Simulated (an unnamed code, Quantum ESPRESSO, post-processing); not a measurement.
# honeycomb ZnO, 1 layer in an electric field, part 2 of 2

Wanted: polarisability and gap of honeycomb ZnO, 1 layer against a perpendicular field.

Quantum ESPRESSO 7.5; plane-wave DFT, PBE, GBRV ultrasoft pseudopotentials; geometry and cross-check by the unnamed code with PAW datasets.

So far. Step 13 (Band structure: field 0.4 V/Å): Along this path the valence top lies at Γ and the conduction bottom at Γ. Step 14 (Density by pp.x): The density integrates to 26.000 electrons, as the 26 of the input ask.

## 17. Polarisability from the dipole between 0 and 0.1 V/A

Read from the output:

```
change of slope in the vacuum : 0.10000 eV/Å
polarisability a cell         : 1.643 Å³
sheet polarisability 4πα/A    : 2.219 Å
```

The change of the potential energy, second field less first by z:

z (Å), change of the potential energy, second field less first (eV) and a bar from the least value:
```
      0.0     -0.369 #######
      0.5     -0.689 
      1.0     -0.639 #
      1.5     -0.589 ##
      2.0     -0.539 ###
      2.5     -0.489 #####
      3.0     -0.439 ######
      3.5     -0.389 #######
      4.0     -0.339 ########
      4.5     -0.289 #########
      5.0     -0.239 ##########
      5.5     -0.189 ###########
      6.0     -0.140 ############
      6.5     -0.093 #############
      7.0     -0.051 ##############
      7.5     -0.020 ###############
      8.0     -0.006 ###############
      8.5      0.000 ################
      9.0      0.006 ################
      9.5      0.020 ################
     10.0      0.052 #################
     10.5      0.094 ##################
     11.0      0.141 ###################
     11.5      0.190 ####################
     12.0      0.240 #####################
     12.5      0.290 ######################
     13.0      0.340 #######################
     13.5      0.390 ########################
     14.0      0.440 #########################
     14.5      0.490 ###########################
     15.0      0.540 ############################
     15.5      0.590 #############################
     16.0      0.640 ##############################
     16.5      0.617 #############################
```

## 18. Dipole against field

Table of dipole along the normal, dipole moment by applied field:

```
applied field (V/Å)  dipole along the normal, dipole moment (e·Å)
              0.000                                             0
              0.100                                        0.0114
              0.200                                        0.0229
              0.400                                        0.0458
```

## 19. The same in the unnamed code: field 0.1 V/Å

As a check, the same structure is run in the unnamed code.

Level of this step: plane-wave DFT, PBE, unnamed-code PAW (unnamed code).

input.yaml

```yaml
crystal:
  lattice:
    - [3.2776561345, 0.0, 0.0]
    - [-1.6388280673, 2.8385334774, 0.0]
    - [0.0, 0.0, 17.0]
  atoms:
    - { symbol: O, position: [0.6666666667, 0.3333333333, 0.4999999587] }
    - { symbol: Zn, position: [0.3333333333, 0.6666666667, 0.5000000413] }
kpoints:
  mp_grid: { grid: [12, 12, 1] }
hamiltonian:
  xc: pbe
scf:
  occupations: { method: fermi_dirac, width: 0.054 }
  convergence: { dr2_threshold: 1.0e-09 }
efield:
  axis: 3
  dipole_correction: true
  ramp_position: 0.97
  ramp_width: 0.04
  amplitude: 0.1
output:
  write_potential: true
  write_density: true
  volumetric_format: npy
```

Command:

```
$ dft run input.yaml --threads 4 --pin off --max-ram 8192MiB --backend cpu --events-out ev --progress --plain --runs-dir out
```

Elapsed: 1.6 s, on 4 threads of Intel Xeon Platinum 8375C at 2.90GHz (Ice Lake), shared host; peak memory 0.43 GiB; 5.5 s of CPU time.

Read from the output:

| Item | Value |
| --- | --- |
| free energy | -3886.4044 eV |
| Fermi energy | -2.460 eV |
| gap by band count | 1.655 eV |
| dipole along the normal | 0.01144 e·Å |

At 0.1 V/Å the unnamed code's dipole is 0.0114 e Å against 0.0114 from pw.x.

## 20. Cross-check with the unnamed code: field -0.1 V/Å

input.yaml is the input of step 19 with these lines changed:

```diff
@@ -20,3 +20,3 @@
   ramp_width: 0.04
-  amplitude: 0.1
+  amplitude: -0.1
 output:
```

The job ended after 1.4 s (4 threads; peak memory 0.44 GiB; 5 s of CPU time).

Numbers from this step:

* Fermi energy: -2.490 eV
* dipole along the normal: -0.01144 e·Å

## 21. Dipole against field, the unnamed code

Table of dipole along the normal, dipole moment by applied field:

```
applied field (V/Å)  dipole along the normal, dipole moment (e·Å)
            -0.1000                                       -0.0114
             0.0000                                       -2.0e-6
             0.1000                                        0.0114
```

## 22. Ground state, with eopreg = 0.01

A sensitivity test on the input.

Level of this step: plane-wave DFT, PBE, GBRV ultrasoft pseudopotentials (Quantum ESPRESSO 7.5).

f1.w0.in

```
&control
  prefix = 'f1.w0'
  outdir = './out'
  pseudo_dir = './pseudo'
  calculation = 'scf'
  tprnfor = .true.
  tefield = .true.
  dipfield = .true.
/
&system
  ibrav = 0
  nat = 2
  ntyp = 2
  ecutwfc = 40
  ecutrho = 200
  occupations = 'smearing'
  smearing = 'fd'
  degauss = 0.004
  edir = 3
  emaxpos = 0.97
  eopreg = 0.01
  eamp = 0.00194469
/
&electrons
  conv_thr = 1e-09
  mixing_beta = 0.4
  electron_maxstep = 120
  mixing_mode = 'plain'
/
ATOMIC_SPECIES
  O   15.9990  o_pbe_v1.2.uspp.F.UPF
  Zn  65.3800  zn_pbe_v1.uspp.F.UPF
CELL_PARAMETERS angstrom
  3.27765613452329 -0.00000000000000 0.00000000000000
  -1.63882806726165 2.83853347736708 0.00000000000000
  0.00000000000000 0.00000000000000 17.00000000000000
ATOMIC_POSITIONS crystal
  O   0.666666666667 0.333333333333 0.499999958694
  Zn  0.333333333333 0.666666666667 0.500000041306
K_POINTS automatic
  12 12 1 0 0 0
```

Command:

```
$ OMP_NUM_THREADS=1 mpirun -n 4 pw.x -nk 4 -in f1.w0.in > f1.w0.out
```

Beside the run it was changed from:

```
                     quantity   this run  unchanged run  difference
dipole along the normal (e·Å)    0.01143        0.01141      2.1e-5
             free energy (eV)  -6719.618      -6719.618           0
               SCF iterations         11              7
```

The free energy moves by +0 meV an atom.

This run starts from superposed atoms, the unchanged one from a saved density, so their iteration counts don't compare.

The physical values in this table move by up to 0.18 %.

## 23. The arithmetic

α = Δp/E = (0.01141 − (0.00000)) e Å / 0.1 V/Å = 0.1141 e Å²/V; times e/(4πε₀) = 14.40 V Å this is 1.643 Å³. With A = 9.304 Å², 4πα/A = 2.219 Å.

## 24. What came out

| Property | Result |
| --- | --- |
| polarisability along the normal, a cell | 1.64 Å³ |
| sheet polarisability 4πα/A | 2.22 Å |
| dipole without a field | 0 e·Å |
| Kohn-Sham ionisation potential, upper face | 5.21 eV |
| gap along the path at 0 V/Å | 1.69 eV |
| gap along the path at 0.2 V/Å | 1.69 eV |
| gap along the path at 0.4 V/Å | 1.67 eV |

The sheet answers a field with a polarisability of 1.64 Å³ a cell, or 4πα/A = 2.22 Å (PBE, GBRV ultrasoft). In pw.x the dipole follows the field linearly over the range tried. A perfect conductor 2.22 Å thick would screen alike; the outer atoms lie 0.00 Å apart. At 0.1 V/Å the sheet takes 0.222 eV off the potential drop. At 0.2 V/Å the gap along the path is unchanged within 0.01 eV. Quantum ESPRESSO and the unnamed code give 1.643 and 1.647 Å³ for the polarisability (pw.x from 0 and 0.1 V/Å, the unnamed code from ±0.1 V/Å), which agree. The ions stay at their zero-field places, so this is the electrons' response alone. Semilocal gaps are too small, and in strong fields empty levels can belong to the vacuum.

[Logs are printed without paths, hosts, clocks, repeated set-up lines and the standing remarks that a program may print on its own settings, such as how far it seeks lower states.]

[Hosts, paths, dates, database ids (printed as entryN), source tags and the programs' standing remarks are cut or masked in the printed files.]

[Maps of the electrostatic potential energy from the unnamed code leave out the sawtooth potential of an applied field or a dipole correction, so their vacuum need not be flat; planar profiles and work functions include it.]
